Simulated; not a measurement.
# Pt(100) / 4.5 Å / 3 layers Fe(100) / 4.5 Å / Pt(100): current against voltage, part 2 of 2

Aim: the current through Pt(100) / 4.5 Å / 3 layers Fe(100) / 4.5 Å / Pt(100) against voltage, with the density solved under bias.

unnamed code; plane-wave DFT, PBE, PAW files, collinear spin; density and current solved under bias between two reservoirs (Landauer), atoms on ideal sites.

So far: The structure; With a voltage probe of 100 meV.

### 2. With a voltage probe of 100 meV (continued)

Hartree potential energy less that at 0 V, planar mean, 0.5 V against z:

z (Å), Hartree potential energy less that at 0 V, planar mean, 0.5 V (eV) and a bar from the least value:
```
      0.0      0.000 ###############
      2.5      0.112 ######################
      5.0      0.221 ############################
      7.5      0.248 ##############################
     10.0      0.248 ##############################
     12.5      0.247 ##############################
     15.0      0.247 ##############################
     17.5      0.244 ##############################
     20.0      0.242 ##############################
     22.5      0.245 ##############################
     25.0      0.244 ##############################
     27.5      0.242 ##############################
     30.0      0.240 ##############################
     32.5      0.181 ##########################
     35.0      0.018 ################
     37.5      0.012 ################
     40.0     -0.104 #########
     42.5     -0.247 
     45.0     -0.247 
     47.5     -0.246 
     50.0     -0.247 
     52.5     -0.249 
     55.0     -0.247 
     57.5     -0.248 
     60.0     -0.251 
     62.5     -0.252 
     65.0     -0.251 
     67.5     -0.243 #
     70.0     -0.142 #######
     72.5     -0.029 #############
```

The biased cycles converged, and the potential of a lead differs from one period to the next by at most 36 meV, within some hundredths of an eV as wanted.

By hand: at 0.5 V the transmission averages 0.0232 per spin between −V/2 and V/2, so I ≈ G0 T V = 7.748×10⁻⁵ S × 0.0232 × 0.5 V = 9.0e-7 A, against 2.9e-6 A from the program's sum. The listed transmission is the coherent part alone; the rest of the current passes by way of the voltage probe.

### 3. Coherent transport alone

The probe is taken away, which leaves coherent transport: elastic scattering and the film's resonances stay, the loss of phase and energy in the film goes, and states bound in the film are filled by rule, by the side they lie on.

input.yaml

```yaml
crystal:
  lattice:
    - [2.7731313745, 0.0, 0.0]
    - [0.0, 2.7731313745, 0.0]
    - [0.0, 0.0, 73.1243739854]
  atoms:
    - { symbol: Pt, position: [0.0, 0.0, 0.0957273152] }
    - { symbol: Pt, position: [0.5, 0.5, 0.1225432713] }
    - { symbol: Pt, position: [0.0, 0.0, 0.1493592274] }
    - { symbol: Pt, position: [0.5, 0.5, 0.1761751834] }
    - { symbol: Pt, position: [0.0, 0.0, 0.2029911395] }
    - { symbol: Pt, position: [0.5, 0.5, 0.2298070956] }
    - { symbol: Pt, position: [0.0, 0.0, 0.2566230516] }
    - { symbol: Pt, position: [0.5, 0.5, 0.2834390077] }
    - { symbol: Pt, position: [0.0, 0.0, 0.3102549637] }
    - { symbol: Pt, position: [0.5, 0.5, 0.3370709198] }
    - { symbol: Pt, position: [0.0, 0.0, 0.3638868759] }
    - { symbol: Pt, position: [0.5, 0.5, 0.3907028319] }
    - { symbol: Pt, position: [0.0, 0.0, 0.417518788] }
    - { symbol: Fe, position: [0.5, 0.5, 0.4790577764], spin: 3.0 }
    - { symbol: Fe, position: [0.0, 0.0, 0.5], spin: 3.0 }
    - { symbol: Fe, position: [0.5, 0.5, 0.5209422236], spin: 3.0 }
    - { symbol: Pt, position: [0.0, 0.0, 0.582481212] }
    - { symbol: Pt, position: [0.5, 0.5, 0.6092971681] }
    - { symbol: Pt, position: [0.0, 0.0, 0.6361131241] }
    - { symbol: Pt, position: [0.5, 0.5, 0.6629290802] }
    - { symbol: Pt, position: [0.0, 0.0, 0.6897450363] }
    - { symbol: Pt, position: [0.5, 0.5, 0.7165609923] }
    - { symbol: Pt, position: [0.0, 0.0, 0.7433769484] }
    - { symbol: Pt, position: [0.5, 0.5, 0.7701929044] }
    - { symbol: Pt, position: [0.0, 0.0, 0.7970088605] }
    - { symbol: Pt, position: [0.5, 0.5, 0.8238248166] }
    - { symbol: Pt, position: [0.0, 0.0, 0.8506407726] }
    - { symbol: Pt, position: [0.5, 0.5, 0.8774567287] }
    - { symbol: Pt, position: [0.0, 0.0, 0.9042726848] }
magnetization:
  spin_polarized: true
kpoints:
  mp_grid: { grid: [7, 7, 1] }
hamiltonian:
  xc: pbe
scf:
  occupations: { method: fermi_dirac, width: 0.1 }
  max_iter: 80
output:
  current_voltage:
    leads: [[5, 7], [21, 23]]
    bias: [0.5]
    kmesh: [14, 14]
    de: 0.036
    electrode_ends: [12, 16]
  write_potential: true
  write_density: true
  volumetric_format: npy
```

Run with:

```sh
> dft run input.yaml --threads 4 --pin off --max-ram 15360MiB --backend cpu --events-out ev --progress --plain --runs-dir out
```

Numbers of over 12 decimals in the logs are rounded to 6 here.

What it wrote:

```text
[...]
Crystal: 29 atoms, lattice volume = 562.345 Å³
Basis set: ecut = 420 eV, 11209 PW (Γ)
Bands: 315, of which v1, the nominal top of the filled ones, is band 258 counted from 1 (257 counted from 0)
Symmetry: 16 space group operations
[...]
k-points: 10 of 49
[...]
Starting moments: Σ|m| = 9 μB on 3 of 29 sites
[...]
SCF iter   1: F=—  HF=-339042.358660 eV  |F-HF|=—  |Δ(HF+E_count)|=         —  Δρ=5.19e-2 (↑4.33e-2 ↓5.19e-2)  dr2=1.10e3  dr2_m=1.14e0  M=6.703 μB ∫|m|=6.835 μB  β_m=0.30  ethr=3.10e-3  ⟨swp⟩=6.4  Hψ=24332  notcnv=0  defer=144
[...]
SCF iter  16: F=-339034.437838 eV  HF=-339034.437838 eV  |F-HF|=2.11e-8  |Δ(HF+E_count)|=  4.66e-10  Δρ=6.79e-7 (↑3.73e-7 ↓6.79e-7)  dr2=2.16e-8  dr2_m=6.90e-10  M=8.684 μB ∫|m|=8.990 μB  ethr=1.52e-11  ⟨swp⟩=11.1  Hψ=25594  notcnv=0
SCF 1 converged in 16 iterations: F = -339034.437838 eV  dr2 = 2.16e-8
[...]
bias +0 V, iteration  1: dr2 2.61e-1 eV, mean Fermi level 16.1971 eV
bias +0 V, iteration  2: dr2 1.14e-1 eV, mean Fermi level 16.1956 eV
bias +0 V, iteration  3: dr2 2.35e-2 eV, mean Fermi level 16.1999 eV
bias +0 V, iteration  4: dr2 4.05e-3 eV, mean Fermi level 16.1996 eV
bias +0 V, iteration  5: dr2 9.32e-4 eV, mean Fermi level 16.1982 eV
bias +0 V, iteration  6: dr2 7.51e-5 eV, mean Fermi level 16.1982 eV
bias +0 V, iteration  7: dr2 1.12e-4 eV, mean Fermi level 16.1982 eV
bias +0 V, iteration  8: dr2 2.36e-4 eV, mean Fermi level 16.1980 eV
bias +0 V, iteration  9: dr2 5.78e-5 eV, mean Fermi level 16.1981 eV
bias +0 V, iteration 10: dr2 1.10e-6 eV, mean Fermi level 16.1983 eV
bias +0 V, iteration 11: dr2 8.63e-7 eV, mean Fermi level 16.1982 eV
bias +0 V, iteration 12: dr2 2.66e-7 eV, mean Fermi level 16.1982 eV
bias +0 V, iteration 13: dr2 1.21e-8 eV, mean Fermi level 16.1982 eV
bias +0.5 V, iteration  1: dr2 2.95e3 eV, mean Fermi level 16.2279 eV
bias +0.5 V, iteration  2: dr2 2.46e2 eV, mean Fermi level 16.1974 eV
bias +0.5 V, iteration  3: dr2 1.41e0 eV, mean Fermi level 16.1912 eV
bias +0.5 V, iteration  4: dr2 3.03e-1 eV, mean Fermi level 16.1937 eV
bias +0.5 V, iteration  5: dr2 3.60e-2 eV, mean Fermi level 16.1934 eV
bias +0.5 V, iteration  6: dr2 1.06e-2 eV, mean Fermi level 16.1938 eV
bias +0.5 V, iteration  7: dr2 5.61e-3 eV, mean Fermi level 16.1931 eV
bias +0.5 V, iteration  8: dr2 1.79e-4 eV, mean Fermi level 16.1932 eV
bias +0.5 V, iteration  9: dr2 2.60e-4 eV, mean Fermi level 16.1931 eV
bias +0.5 V, iteration 10: dr2 1.99e-5 eV, mean Fermi level 16.1931 eV
bias +0.5 V, iteration 11: dr2 3.20e-6 eV, mean Fermi level 16.1931 eV
bias +0.5 V, iteration 12: dr2 1.61e-6 eV, mean Fermi level 16.1931 eV
bias +0.5 V, iteration 13: dr2 3.80e-7 eV, mean Fermi level 16.1931 eV
bias +0.5 V, iteration 14: dr2 2.26e-7 eV, mean Fermi level 16.1931 eV
bias +0.5 V, iteration 15: dr2 3.28e-7 eV, mean Fermi level 16.1931 eV
bias +0.5 V, iteration 16: dr2 4.64e-8 eV, mean Fermi level 16.1931 eV
transmission: 385 of 3816 steps passed
transmission: 764 of 3816 steps passed
[...]
transmission: 3816 of 3816 steps passed
[...]
SCF converged after 16 iterations
Magnetization: 8.6838 μB (262.3419 up, 253.6581 down)
Absolute magnetization: 8.9902 μB (∫|ρ↑−ρ↓|, with the PAW one-centre terms)
[...]
Per-site moments (μB) at R_I (Å): [(-4.200000462361094e-5, 1.143917), (-6.942278305087214e-5, 1.143917), (1.4434468674832339e-6, 1.143917), (8.308331917435561e-5, 1.143917), (5.142198986846305e-5, 1.143917), (0.000166515, 1.143917), (0.000165148, 1.143917), (0.000137148, 1.143917), (0.000281248, 1.143917), (0.000174213, 1.143917), (0.000771936, 1.143917), (0.00320894, 1.143917), (0.00620901, 1.143917), (2.976030, 1.0 [...]
Free energy (F): -339034.437838 eV
[...]
Internal energy: -339032.853652 eV  (E = F + TS)
E sigma→0 (E₀):  -339033.645745 eV
Entropy (-TS):   -1.584185 eV (-54.627 meV/atom)
Fermi energy:    16.192548 eV
[...]
--- Band table (eV; the first three rows and the last of 20) ---
  k-point 0 ↑: bands = [... 254 lower, 15.4504, 15.6248, 15.6248, 15.7108, 15.7423, 15.7423, 15.7423, 15.7423, ... 53 higher]
  k-point 1 ↑: bands = [... 254 lower, 15.1901, 15.3994, 15.4502, 15.4577, 15.4657, 15.4657, 15.4976, 15.4976, ... 53 higher]
  k-point 2 ↑: bands = [... 254 lower, 15.3025, 15.3793, 15.4191, 15.4191, 15.5983, 15.7100, 15.7100, 15.7891, ... 53 higher]
  k-point 9 ↓: bands = [... 254 lower, 17.1479, 17.1609, 17.2042, 17.4932, 17.6047, 17.6992, 18.0037, 18.0063, ... 53 higher]
--- Current–voltage curve ---
[...]
electrodes : end at 30.53 and 42.59 Å
  density    : 327 bands, filled at a thermal energy of 1.000e-1 eV; current at 300 K
[...]
At 0 V the conductance is 5.0820e-6 S, 6.6084e13 S/m².
  At 0.5 V, more electrons lie in bound states, which couple to no lead and are filled by their side, than have moved since 0 V: before a thin film that holds them the field can be low. See output.current_voltage.electrode_ends.
```

It took 27 min on 4 threads of Arm Neoverse V2, shared host; peak memory 6.3 GiB.

Numbers from this step:

| Quantity | Value |
| --- | --- |
| conductance at 0 V | 6.61e13 S/m² |
| conductance at 0 V per cell | 0.06559 G₀ |
| current at 0.5 V | 2.59e-6 A |
| voltage drop at 0.5 V | 0.4920 V |
| I/V at the lowest positive bias, per cell | 0.06691 G₀ |

Cell area 7.690 Å². The current through one cell by bias:

```
bias (V)  I (μA)  current ampere up (μA)  current_ampere down (μA)
   0.000       0                       0                         0
   0.500    2.59                    1.10                      1.50
```

Curves for up to five of the biases; the window between the two Fermi levels is ±V/2. The transmission per spin, zone mean, spin up by energy, zero at the mean Fermi level; read off at these points:

```
energy (eV)     0 V   0.5 V
     -0.540       -  0.0700
     -0.504       -  0.0819
     -0.432       -  0.0334
     -0.396       -  0.0267
     -0.324       -  0.0313
     -0.288  0.0872  0.0346
     -0.216   0.115   0.103
     -0.180  0.0893   0.105
     -0.144  0.0965  0.0668
     -0.072  0.0406  0.0541
     -0.036  0.0402  0.0460
      0.000  0.0408  0.0404
      0.036  0.0427  0.0370
      0.072  0.0450  0.0357
      0.144  0.0507  0.0442
      0.180  0.0597  0.0511
      0.216  0.0781  0.0580
      0.288   0.161   0.115
      0.324       -   0.135
      0.396       -  0.0832
      0.432       -  0.0820
      0.504       -  0.0843
      0.540       -  0.0866
```

Curves for up to five of the biases; the window between the two Fermi levels is ±V/2. The transmission per spin, zone mean, spin down by energy, zero at the mean Fermi level; read off at these points:

```
energy (eV)     0 V   0.5 V
     -0.540       -  0.0525
     -0.504       -  0.0376
     -0.468       -  0.0350
     -0.432       -  0.0483
     -0.396       -  0.0768
     -0.360       -  0.0752
     -0.324       -  0.0245
     -0.288  0.0557  0.0235
     -0.252   0.118  0.0667
     -0.216  0.0623  0.0507
     -0.180  0.0886  0.0586
     -0.144  0.0836  0.0774
     -0.108   0.127  0.0807
     -0.072   0.108  0.0858
     -0.036  0.0969   0.102
      0.000  0.0778  0.0879
      0.036   0.106  0.0721
      0.072  0.0541  0.0916
      0.108  0.0543  0.0668
      0.144   0.108  0.0490
      0.180  0.0686  0.0875
      0.216  0.0840  0.0999
      0.252  0.0792  0.0900
      0.288  0.0758  0.0845
      0.324       -  0.0622
      0.360       -  0.0772
      0.396       -  0.0715
      0.432       -  0.0676
      0.468       -  0.0715
      0.504       -  0.0836
      0.540       -   0.100
```

The open channels of the leads at 0 V, zone mean by energy, zero at the Fermi level:

```
energy (eV)  channels left up  channels_left down  channels right up  channels_right down
     -0.288              2.39                2.39               2.39                 2.39
     -0.252              2.53                2.53               2.53                 2.53
     -0.216              2.45                2.45               2.45                 2.45
     -0.180              2.51                2.51               2.51                 2.51
     -0.144              2.51                2.51               2.51                 2.51
     -0.108              2.27                2.27               2.27                 2.27
     -0.072              2.12                2.12               2.12                 2.12
     -0.036              1.95                1.95               1.95                 1.95
      0.000              1.99                1.99               1.99                 1.99
      0.036              1.80                1.80               1.80                 1.80
      0.072              1.54                1.54               1.54                 1.54
      0.108              1.31                1.31               1.31                 1.31
      0.144              1.33                1.33               1.33                 1.33
      0.180              1.23                1.23               1.23                 1.23
      0.216              1.21                1.23               1.21                 1.23
      0.252              1.15                1.15               1.15                 1.15
      0.288              1.17                1.17               1.17                 1.17
```

The Hartree potential energy less that at 0 V, planar mean, 0.5 V by z:

```
z (Å)  Hartree potential energy less that at 0 V, planar mean, 0.5 V (eV)
    0                                                            -0.00349
    2                                                              0.0867
    4                                                               0.177
    6                                                               0.243
    8                                                               0.244
   10                                                               0.244
   12                                                               0.244
   14                                                               0.243
   16                                                               0.242
   18                                                               0.241
   20                                                               0.240
   22                                                               0.240
   24                                                               0.240
   26                                                               0.241
   28                                                               0.240
   30                                                               0.238
   32                                                               0.216
   34                                                               0.108
   36                                                              0.0213
   38                                                              0.0287
   40                                                              -0.101
   42                                                              -0.248
   44                                                              -0.250
   46                                                              -0.252
   48                                                              -0.252
   50                                                              -0.251
   52                                                              -0.252
   54                                                              -0.252
   56                                                              -0.253
   58                                                              -0.254
   60                                                              -0.254
   62                                                              -0.255
   64                                                              -0.255
   66                                                              -0.255
   68                                                              -0.231
   70                                                              -0.145
   72                                                             -0.0542
```

The conductance at 0 V is 6.6e13 S/m², 5.4 % under the 7.0e13 S/m² of the last finished run.

### 4. Outcome

| Property | Result |
| --- | --- |
| conductance at 0 V, with the probe | 7.0e13 S/m² |
| current density at 0.5 V, with the probe | 3.76e13 A/m² |
| voltage drop at 0.5 V, with the probe | 0.490 V |

With the voltage probe the junction passes 3.8e13 A/m² at 0.5 V and has a conductance of 7.0e13 S/m² at 0 V. With 0.069 G0 per surface cell the junction lies between tunnelling and contact. 98.1 % of the bias falls between the cuts in the two leads at 0.5 V, the rest at the reservoirs. On every other k-point the current with the probe differs by up to 7.5 % (at 0.5 V), a sign, though no proof, that the mesh serves. On every other k-point the current without the probe differs by up to 0.49 % (at 0.5 V), a sign, though no proof, that the mesh serves. With the voltage probe the current at 0.5 V is 1.11 times that of coherent transport alone; a probe lets electrons enter the film and leave at another wavevector and energy, and it also changes the film's filling under bias. Spin-orbit coupling is left out, which matters for Pt. One magnetic start was tried, and the two spins conduct in parallel without mixing. Fe(100) is compressed by 3.3 % in plane to fit Pt(100), at its own atomic volume.

[Logs are printed without paths, hosts, clocks, repeated set-up lines and the standing remarks that a program may print on its own settings, such as how far it seeks lower states.]

[Hosts, paths, dates, database ids (printed as entryN), source tags and the programs' standing remarks are cut or masked in the printed files.]
